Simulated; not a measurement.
## The stack of 1T-TaO2 under 2H-MoSSe, upper layer turned by 180° between two gates

How do the bands of the stack of 1T-TaO2 under 2H-MoSSe, upper layer turned by 180° follow a displacement field between two gates?

Main program and level: unnamed code; plane-wave DFT, PBE-D3(BJ), built-in PAW, in the first sound run; inputs show where later runs differ.

## 1. Starting point

The cell holds 6 atoms: 2 O, 1 Ta, 1 Se, 1 Mo and 1 S. Its edges and angles: a = 3.217 Å, b = 3.217 Å, c = 48.646 Å, α = 90.0°, β = 90.0°, γ = 120.0°. Regions: layer 1: 1T-TaO2, 3 atoms (2 O and 1 Ta); layer 2: 2H-MoSSe, 3 atoms (1 Se, 1 Mo and 1 S). Vacuum lies along c.

## 2. Relaxing the slab

The starting cell is a guess, so the in-plane lattice and the atoms are relaxed first, with the slab cut off from its images along the normal.

The input, input.yaml:

```yaml
crystal:
  lattice:
    - [3.217245, 0.0, 0.0]
    - [-1.6086225, 2.7862159002, 0.0]
    - [0.0, 0.0, 48.645641035]
  atoms:
    - { symbol: O, position: [0.6666666667, 0.3333333333, 0.4090808462] }
    - { symbol: Ta, position: [0.0, 0.0, 0.4342893706], spin: 1.0 }
    - { symbol: O, position: [0.3333333333, 0.6666666667, 0.459497895] }
    - { symbol: Se, position: [0.0, 0.0, 0.5211683743] }
    - { symbol: Mo, position: [0.3333333333, 0.6666666667, 0.5583438628] }
    - { symbol: S, position: [0.0, 0.0, 0.5909191538] }
  periodic: [true, true, false]
magnetization:
  spin_polarized: true
kpoints:
  mp_grid: { grid: [12, 12, 1] }
hamiltonian:
  xc: pbe
  dispersion: d3bj
scf:
  occupations: { method: fermi_dirac, width: 0.05 }
  convergence: { dr2_threshold: 1.0e-09 }
relax:
  f_tol: 0.004
  max_steps: 90
  cell: {}
output:
  write_potential: true
  write_density: true
  volumetric_format: npy
```

The run is started by

```bash
$ dft run input.yaml --threads 4 --pin off --max-ram 12288MiB --backend cpu --events-out ev --progress --plain --runs-dir out
```

Numbers of over 12 decimals in the logs are rounded to 6 here.

The log of the run:

```text
Warning: relax.cell: scf.convergence.dr2_threshold = 1e-9 eV is looser than the 1.68938806265e-10 eV advised for a relaxation that steers and ends on the stress (1e-10 eV for each atom of the cell: 6, times the square of relax.cell.stress_2d_tol = 0.05 N/m over 18.8 Å (the atoms' height at the walk's start and 5 Å past either face), 2.653e-2 GPa, over a crystal's default 0.05). What an SCF threshold leaves in a stress goes as its square root, and in the free energy as the threshold itself, and one threshold admits the most on a small cell: [figures from the program's tests cut] Set scf.convergence.dr2_threshold to 1.68938806265e-10 eV or tighter. [rest of the remark cut]
Engine: dft, aarch64-unknown-linux-gnu
Pseudopotentials: kind: paw
Pseudopotential: O, paw, valence charge 6, recommended cutoff 420 eV (normal), O.paw
Pseudopotential: Ta, paw, valence charge 13, recommended cutoff 420 eV (normal), Ta.paw
Pseudopotential: Se, paw, valence charge 16, recommended cutoff 420 eV (normal), Se.paw
Pseudopotential: Mo, paw, valence charge 14, recommended cutoff 420 eV (normal), Mo.paw
Pseudopotential: S, paw, valence charge 6, recommended cutoff 420 eV (normal), S.paw
Functional definition: PBE
  parameter kappa = 0.804
  parameter beta = 0.066725
  exchange = pbe_x(kappa = kappa, mu = beta*pi^2/3)
  correlation = pbe_c(beta = beta)
Crystal: 6 atoms, lattice volume = 436.057 Å³
Basis set: ecut = 420 eV, 8671 PW (Γ), exchange–correlation on 48×48×720 points (8 copies of the dense FFT grid, shifted against one another)
Bands: 38, of which v1, the nominal top of the filled ones, is band 31 counted from 1 (30 counted from 0)
Symmetry: 6 space group operations
Space group: P3m1 (ITA 156), of the structure as read, at distance tolerance 7.6e-5 Å
Magnetic group: BNS 156.49 (UNI 1279), of the structure as read, at distance tolerance 7.6e-5 Å
k-points: 19 of 144 (time reversal used)
Non-local potential: O, projectors of the file, l = 0: 2, l = 1: 2, l = 2: 1
Non-local potential: Ta, projectors of the file, l = 0: 3, l = 1: 2, l = 2: 2, l = 3: 1
Non-local potential: Se, projectors of the file, l = 0: 2, l = 1: 2, l = 2: 3, l = 3: 1
Non-local potential: Mo, projectors of the file, l = 0: 3, l = 1: 2, l = 2: 2, l = 3: 1
Non-local potential: S, projectors of the file, l = 0: 2, l = 1: 2, l = 2: 2
PAW form: soft (Blöchl's): semilocal exchange-correlation on the pseudo side does not see the compensation charge
PAW one-centre angular grid: O, 110 points (default); XC on 64 Gauss nodes
PAW one-centre angular grid: Ta, 590 points (default); XC on 64 Gauss nodes
PAW one-centre angular grid: Se, 590 points (default); XC on 64 Gauss nodes
PAW one-centre angular grid: Mo, 590 points (default); XC on 64 Gauss nodes
PAW one-centre angular grid: S, 110 points (default); XC on 64 Gauss nodes
Initial density: superposition of atomic densities (neutral atoms: chi_scale 0, normalization atom)
Starting moments: Σ|m| = 1 μB on 1 of 6 sites
Initial wavefunctions: pseudopotential atomic-orbital guess
Functional: x = pbe(κ = 0.804, μ = 0.219515), c = pbe(β = 0.066725)
SCF iter   1: F=—  HF=-22403.142805 eV  |F-HF|=—  |Δ(HF+E_count)|=         —  Δρ=2.98e-2 (↑2.98e-2 ↓2.83e-2)  dr2=2.01e1  dr2_m=3.67e-2  M=0.598 μB ∫|m|=0.614 μB  β_m=0.30  ethr=3.10e-3  ⟨swp⟩=16.3  Hψ=9973  notcnv=0
Mixer restart at iter 1: flushing history
preconditioner: auto → LDOS  [metal: Δε(μ)=0.095 eV  Ē_g=8.281 eV  σ=0.050 eV  W_gap=0.44  n_scr=30 (ndim 8)  ℏωp=9.9 eV  f_vac=0.747  D(μ)=2.01/eV (n_scr^D=14)]
spin=Collinear: LDOS preconditioning applied to the charge; magnetization (m = ρ↑ − ρ↓) channel mixes plain (no charge-response kernel on spin).
SCF iter   2: F=—  HF=-22400.039908 eV  |F-HF|=—  |Δ(HF+E_count)|=    3.10e0  Δρ=1.54e-2 (↑1.54e-2 ↓1.43e-2)  dr2=5.16e0  dr2_m=1.76e-2  M=0.581 μB ∫|m|=0.600 μB  β_m=0.43  ethr=3.10e-3  ⟨swp⟩=4.1  Hψ=3428  notcnv=0  defer=65
SCF iter   3: F=—  HF=-22399.163395 eV  |F-HF|=—  |Δ(HF+E_count)|=   8.77e-1  Δρ=4.77e-3 (↑4.77e-3 ↓4.51e-3)  dr2=3.21e-1  dr2_m=4.01e-3  M=0.523 μB ∫|m|=0.545 μB  β_m=0.47  ethr=3.10e-3  ⟨swp⟩=4.0  Hψ=3210  notcnv=0  defer=73
SCF iter   4: F=—  HF=-22399.193246 eV  |F-HF|=—  |Δ(HF+E_count)|=   2.99e-2  Δρ=2.66e-3 (↑2.66e-3 ↓2.63e-3)  dr2=2.97e-1  dr2_m=1.80e-3  M=0.486 μB ∫|m|=0.501 μB  β_m=0.45  ethr=5.26e-4  ⟨swp⟩=4.0  Hψ=3159  notcnv=0  defer=76
SCF iter   5: F=—  HF=-22399.192969 eV  |F-HF|=—  |Δ(HF+E_count)|=         —  Δρ=1.89e-3 (↑1.89e-3 ↓1.50e-3)  dr2=1.22e-1  dr2_m=5.73e-3  M=0.356 μB ∫|m|=0.369 μB  β_m=0.45  ethr=4.87e-4  ⟨swp⟩=3.6  Hψ=2373  notcnv=0  defer=76
SCF iter   6: F=—  HF=-22399.191859 eV  |F-HF|=—  |Δ(HF+E_count)|=   1.11e-3  Δρ=1.01e-3 (↑1.01e-3 ↓9.10e-4)  dr2=1.53e-2  dr2_m=2.56e-3  M=0.320 μB ∫|m|=0.329 μB  β_m=0.44  ethr=1.99e-4  ⟨swp⟩=2.7  Hψ=2280  notcnv=0  defer=76
SCF iter   7: F=—  HF=-22399.191364 eV  |F-HF|=—  |Δ(HF+E_count)|=   4.95e-4  Δρ=7.45e-4 (↑7.45e-4 ↓6.87e-4)  dr2=4.24e-3  dr2_m=1.90e-3  M=0.295 μB ∫|m|=0.301 μB  β_m=0.68  ethr=2.51e-5  ⟨swp⟩=3.0  Hψ=2468  notcnv=0  defer=75
SCF iter   8: F=—  HF=-22399.192990 eV  |F-HF|=—  |Δ(HF+E_count)|=   1.63e-3  Δρ=4.19e-4 (↑3.89e-4 ↓4.19e-4)  dr2=8.43e-4  dr2_m=5.69e-4  M=0.226 μB ∫|m|=0.228 μB  β_m=0.66  ethr=6.95e-6  ⟨swp⟩=2.9  Hψ=2814  notcnv=0  defer=75
SCF iter   9: F=—  HF=-22399.193515 eV  |F-HF|=—  |Δ(HF+E_count)|=   5.24e-4  Δρ=2.46e-4 (↑2.23e-4 ↓2.46e-4)  dr2=1.43e-3  dr2_m=1.90e-4  M=0.170 μB ∫|m|=0.171 μB  β_m=0.69  ethr=1.38e-6  ⟨swp⟩=3.2  Hψ=3213  notcnv=0  defer=75
SCF iter  10: F=—  HF=-22399.193856 eV  |F-HF|=—  |Δ(HF+E_count)|=   3.41e-4  Δρ=1.60e-4 (↑1.55e-4 ↓1.60e-4)  dr2=1.03e-3  dr2_m=6.66e-5  M=0.112 μB ∫|m|=0.112 μB  β_m=0.61  ethr=1.38e-6  ⟨swp⟩=3.0  Hψ=3044  notcnv=0  defer=75
SCF iter  11: F=—  HF=-22399.193961 eV  |F-HF|=—  |Δ(HF+E_count)|=   1.06e-4  Δρ=9.34e-5 (↑9.34e-5 ↓7.64e-5)  dr2=1.85e-5  dr2_m=2.59e-5  M=0.035 μB ∫|m|=0.036 μB  β_m=0.71  ethr=1.38e-6  ⟨swp⟩=2.9  Hψ=3014  notcnv=0  defer=75
SCF iter  12: F=—  HF=-22399.193983 eV  |F-HF|=—  |Δ(HF+E_count)|=   2.21e-5  Δρ=5.13e-5 (↑5.13e-5 ↓5.05e-5)  dr2=9.41e-6  dr2_m=9.10e-6  M=0.012 μB ∫|m|=0.012 μB  β_m=0.86  ethr=3.03e-8  ⟨swp⟩=4.1  Hψ=3853  notcnv=0  defer=75
SCF iter  13: F=—  HF=-22399.193990 eV  |F-HF|=—  |Δ(HF+E_count)|=   6.35e-6  Δρ=2.19e-5 (↑2.19e-5 ↓2.01e-5)  dr2=1.31e-5  dr2_m=7.51e-7  M=-0.013 μB ∫|m|=0.013 μB  β_m=0.74  ethr=1.54e-8  ⟨swp⟩=3.7  Hψ=3404  notcnv=0  defer=75
[...]
relax step   9: F+E_penalty+E_count = -22400.08053796 eV  Δ(F+E_penalty+E_count) = -1.335e-4 eV  max|allowed force component| = 5.871e-3 eV/Å  Δτ_max = 0.0027 Å  P = -0.018 N/m  Ω = 420.959 Å³  energy of the carried Pulay correction = +1.094e-4 eV  fix = [c, alpha, beta]  reactions: c -0.000 N/m  (9 SCF iters, accepted)
relax step  10: F+E_penalty+E_count = -22400.08054572 eV  Δ(F+E_penalty+E_count) = -7.763e-6 eV  max|allowed force component| = 1.124e-2 eV/Å  Δτ_max = 0.0013 Å  P = -0.056 N/m  Ω = 420.931 Å³  energy of the carried Pulay correction = +1.203e-4 eV  fix = [c, alpha, beta]  (9 SCF iters, rejected (line search))
relax step  11: F+E_penalty+E_count = -22400.08056236 eV  Δ(F+E_penalty+E_count) = -2.440e-5 eV  max|allowed force component| = 9.925e-4 eV/Å  Δτ_max = 0.0007 Å  P = +0.001 N/m  Ω = 420.905 Å³  energy of the carried Pulay correction = +1.305e-4 eV  fix = [c, alpha, beta]  reactions: c +0.000 N/m  (8 SCF iters, accepted)
iter 1 solved again at ethr=7.12e-8 eV; its pass at ethr=3.10e-3 eV (dr2=4.34e-5 eV) is discarded
SCF iter   1: F=—  HF=-22400.080544 eV  |F-HF|=—  |Δ(HF+E_count)|=         —  Δρ=1.30e-6 (↑1.30e-6 ↓1.23e-6)  dr2=5.83e-9  dr2_m=1.47e-10  M=0.987 μB ∫|m|=0.997 μB  β_m=0.65  ethr=7.12e-8  ⟨swp⟩=7.3  Hψ=18506  notcnv=0
eigensolver tolerance schedule: the retry pair's looser diagonalisation over-reported the residual by 7444.03 of it (diagonalisation noise at 0.21 of the residual, at the tolerance the schedule requests for it); recorded, not acted on — ethr = c·dr2/N_el stays at c = 1.0e-1
spin=Collinear: LDOS preconditioning applied to the charge; magnetization (m = ρ↑ − ρ↓) channel mixes plain (no charge-response kernel on spin).
SCF iter   2: F=—  HF=-22400.080416 eV  |F-HF|=—  |Δ(HF+E_count)|=   1.28e-4  Δρ=5.42e-7 (↑5.42e-7 ↓5.38e-7)  dr2=6.05e-9  dr2_m=2.22e-11  M=0.987 μB ∫|m|=0.997 μB  β_m=0.41  ethr=9.57e-12  ⟨swp⟩=6.7  Hψ=6074  notcnv=0
SCF iter   3: F=—  HF=-22400.080416 eV  |F-HF|=—  |Δ(HF+E_count)|=   3.67e-9  Δρ=4.65e-7 (↑4.65e-7 ↓4.59e-7)  dr2=5.69e-9  dr2_m=2.00e-11  M=0.987 μB ∫|m|=0.997 μB  β_m=0.37  ethr=9.57e-12  ⟨swp⟩=3.1  Hψ=2224  notcnv=0
SCF iter   4: F=—  HF=-22400.080416 eV  |F-HF|=—  |Δ(HF+E_count)|=  9.46e-10  Δρ=3.00e-7 (↑3.00e-7 ↓2.91e-7)  dr2=3.32e-9  dr2_m=1.22e-11  M=0.987 μB ∫|m|=0.997 μB  β_m=0.32  ethr=9.33e-12  ⟨swp⟩=2.6  Hψ=1824  notcnv=0
SCF iter   5: F=—  HF=-22400.080416 eV  |F-HF|=—  |Δ(HF+E_count)|=  4.29e-10  Δρ=2.45e-7 (↑2.45e-7 ↓2.33e-7)  dr2=1.75e-9  dr2_m=6.63e-12  M=0.987 μB ∫|m|=0.997 μB  β_m=0.24  ethr=5.44e-12  ⟨swp⟩=2.9  Hψ=1936  notcnv=0
SCF iter   6: F=-22400.080416 eV  HF=-22400.080416 eV  |F-HF|=1.20e-10  |Δ(HF+E_count)|=  1.64e-10  Δρ=1.16e-7 (↑1.16e-7 ↓1.00e-7)  dr2=1.87e-10  dr2_m=3.89e-12  M=0.987 μB ∫|m|=0.997 μB  ethr=1.64e-12  ⟨swp⟩=14.7  Hψ=11668  notcnv=0
SCF 12 converged in 6 iterations: F = -22400.080416 eV  dr2 = 1.87e-10
relax step  12: F+E_penalty+E_count = -22400.08041592 eV  Δ(F+E_penalty+E_count) = +1.464e-4 eV  max|allowed force component| = 9.908e-4 eV/Å  Δτ_max = 0.0000 Å  P = -0.001 N/m  Ω = 420.905 Å³  fix = [c, alpha, beta]  reactions: c -0.000 N/m  stress off target by 8.24e-4 N/m on what of the cell is left free  SCF on the basis re-selected at this cell (its energy is not comparable with the rows above)  (6 SCF iters)
basis re-selected at this cell: Δ(F+E_penalty+E_count) = +1.464e-4 eV, ΔP = -0.002 N/m vs the last step (what re-selecting the basis moved, of the pressure what is left beyond the Pulay correction that the steps carried, after the strain that the cell walked since its last selection, with what the two solves' SCF thresholds leave and, on support functions, any second-order correction that the steps lacked; it is no m [...]
WARN: The output density's exchange-correlation potential varies sharply where the density is thin. Do not read a vacuum level from v_tot or v_xc, or from such a field of the output density. On a cell that repeats whose density bears no net charge and no dipole along the vacuum's axis use v_es (v_loc + v_h of the components); under efield.dipole_correction with no amplitude use v_es + v_field, which holds any externa [...]
SCF converged after 6 iterations
Magnetization: 0.9870 μB (30.9935 up, 30.0065 down)
Absolute magnetization: 0.9984 μB (∫|ρ↑−ρ↓|, with the PAW one-centre terms)
Spin contamination: 0.0032 ħ² per cell (⟨S²⟩ above its minimum at these occupations)
Per-site moments (μB) at R_I (Å): [(0.041018, 0.862453), (0.400952, 0.860380), (0.041789, 0.860380), (0.00167721, 1.036336), (0.00309107, 0.988465), (0.000125505, 0.988465)]
Free energy (F): -22400.080416 eV
Harris-Foulkes:  -22400.080416 eV  (|F-HF|=1.20e-10)
Internal energy: -22400.071824 eV  (E = F + TS)
E sigma→0 (E₀):  -22400.076120 eV
Entropy (-TS):   -0.008592 eV (-1.432 meV/atom)
Fermi energy:    -4.786212 eV
--- Per-component energies (eV) ---
  E_band       = -1734.550067
  E_kinetic    = 1384.540687
  E_local      = -354743.742634  (includes V_loc(G=0)·N_el)
  E_nonlocal   = -314.933752
  E_hartree    = 176430.616831
  E_xc         = -751.698021
  E_vxc        = -808.123911  (∫ρ·V_xc dr)
  E_paw        = -14425.129273  (= ΣΔE_a)
  E_vpaw       = -113.527969  (= ΣTr[D̂ρ^β])
  E_aug_tail   = 0.004610  (compensation charges beyond the density's cutoff)
  E_ewald      = 170021.972363
  E_disp       = -1.702633  (pairwise vdW)
  E_smearing   = -0.008592  (= −TS)
  E_closure    = 0.000000  (closes the sum)
  Σ components = -22400.080416   (vs F -22400.080416, Δ=0.00e0)
--- Forces (eV/Å), atoms counted from 1 ---
  atom   1  O      0.00000000     0.00000000    -0.00050440
  atom   2  Ta     0.00000000    -0.00000000    -0.00049050
  atom   3  O     -0.00000000    -0.00000000     0.00087232
  atom   4  Se     0.00000000     0.00000000    -0.00052092
  atom   5  Mo     0.00000000     0.00000000     0.00099083
  atom   6  S      0.00000000     0.00000000    -0.00034694
  max |Σ_I F_I| component: 3.93e-7 eV/Å
--- 2D stress c σ (N/m, compression-positive) ---
       -0.000824       0.000000       0.000000
       -0.000000      -0.000824      -0.000000
        0.000000      -0.000000      -0.000000
  P = ½ c Tr σ = -0.0008 N/m
--- Band table (eV; the first three rows and the last of 38) ---
  k-point 0 ↑: bands = [... 27 lower, -6.5994, -6.5994, -5.8608, -5.2793, -5.2793, -3.8981, -2.5778, -2.5778, ... 3 higher]
  k-point 1 ↑: bands = [... 27 lower, -6.7465, -6.5824, -5.8676, -5.2312, -5.0891, -3.7875, -2.7700, -2.6810, ... 3 higher]
  k-point 2 ↑: bands = [... 27 lower, -6.9833, -6.7394, -6.0131, -5.2009, -4.6323, -3.6268, -3.4064, -2.8782, ... 3 higher]
  k-point 18 ↓: bands = [... 27 lower, -8.6327, -7.8907, -5.5794, -4.1253, -3.7038, -3.1952, -3.1578, -2.8964, ... 3 higher]
  the weakly bound empty levels are not read free of the cell's end (no_gap_told)
--- Relaxed structure (10 steps of the walk, 9 accepted, 2 SCFs on fresh bases) ---
  F+E_penalty+E_count = -22400.08041592 eV   max|allowed force component| = 9.908e-4 eV/Å   (the final SCF, on the basis selected at the relaxed cell)
  cell:  # Å, volume = 420.9048 Å³
    - [3.160856, 0, 0]
    - [-1.580428, 2.737381, 0]
    - [0, 0, 48.645641035]
  atoms:
    - { symbol: O, position: [0.666667, 0.333333, 0.417372] }
    - { symbol: Ta, position: [-1.0065529216612558e-17, -1.850371707924004e-17, 0.438347] }
    - { symbol: O, position: [0.333333, 0.666667, 0.459109] }
    - { symbol: Se, position: [-1.3818338396352965e-17, -1.8503717079240077e-17, 0.518519] }
    - { symbol: Mo, position: [0.333333, 0.666667, 0.554014] }
    - { symbol: S, position: [-1.5122511765749045e-17, -1.8503717079240077e-17, 0.585939] }
```

The job ended after 5.1 min (4 threads of Arm Neoverse V1, shared host; peak memory 1.2 GiB; 20 min of CPU time).

Step by step:

| step | energy less that of the first step (eV) | largest force component (eV/Å) | volume (Å³) |
| --- | --- | --- | --- |
| 1 | 0.0000 | 2.8471 | 436.06 |
| 2 | -0.8341 | 0.8394 | 423.15 |
| 3 | -0.8830 | 0.2380 | 416.48 |
| 4 | -0.8882 | 0.1052 | 421.01 |
| 5 | -0.8885 | 0.0976 | 421.03 |
| 6 | -0.8909 | 0.0174 | 421.24 |
| 7 | -0.8910 | 0.0033 | 421.24 |
| 8* | -0.8864 | 0.0031 | 421.24 |
| 9 | -0.8865 | 0.0059 | 420.96 |
| 10 | -0.8866 | 0.0112 | 420.93 |
| 11 | -0.8866 | 0.0010 | 420.90 |
| 12* | -0.8864 | 0.0010 | 420.90 |

Relaxation steps marked * repeat the geometry before them on a plane-wave basis chosen anew for their cell, so energy and pressure can jump there. Relaxation step 10 was tried and not accepted.

Forces are held to the 6 operations that the run works with; a distortion that breaks them can't arise in this run.

| cell as run | before | after | change |
| --- | --- | --- | --- |
| a (Å) | 3.217 | 3.161 | -1.8 % |
| b (Å) | 3.217 | 3.161 | -1.8 % |

The atoms that moved most (Å, along periodic axes as changes of fractional coordinates times the final cell, across vacuum about the mean position):

| atom | dx | dy | dz | length |
| --- | --- | --- | --- | --- |
| O1 | 0.000 | 0.000 | 0.403 | 0.403 |
| S6 | 0.000 | 0.000 | -0.242 | 0.242 |
| Mo5 | 0.000 | 0.000 | -0.211 | 0.211 |
| Ta2 | 0.000 | 0.000 | 0.197 | 0.197 |
| Se4 | 0.000 | 0.000 | -0.129 | 0.129 |
| O3 | 0.000 | 0.000 | -0.019 | 0.019 |

Final coordinates:

```xyz
6
Lattice="3.1609 0.0000 0.0000 -1.5804 2.7374 0.0000 0.0000 0.0000 48.6456" Properties=species:S:1:pos:R:3
O     1.5804    0.9125   20.3033
Ta    0.0000    0.0000   21.3237
O     0.0000    1.8249   22.3337
Se    0.0000    0.0000   25.2237
Mo    0.0000    1.8249   26.9504
S     0.0000    0.0000   28.5034
```

This step gave:

```yaml
energy_at_zero_smearing: -22400.0761 eV
total_moment: 0.9870 μB
site_moments: 0.04102, 0.4010, 0.04179, 0.001677, 0.003091, 1.26e-4 μB
```

Site moment by atom:

| atom | site moment (μB) |
| --- | --- |
| O1 | 0.041 |
| Ta2 | 0.401 |
| O3 | 0.042 |
| Se4 | 0.002 |
| Mo5 | 0.003 |
| S6 | 0.000 |

The lattice constant a goes from 3.217 to 3.161 Å.

(Part 1 of 3 ends here.)

[Logs are printed without paths, hosts, clocks, repeated set-up lines and the standing remarks that a program may print on its own settings, such as how far it seeks lower states.]

[Hosts, paths, dates, database ids (printed as entryN), source tags and the programs' standing remarks are cut or masked in the printed files.]

[Maps of the electrostatic potential energy from the program leave out the sawtooth potential of an applied field or a dipole correction, so their vacuum need not be flat; planar profiles and work functions include it.]
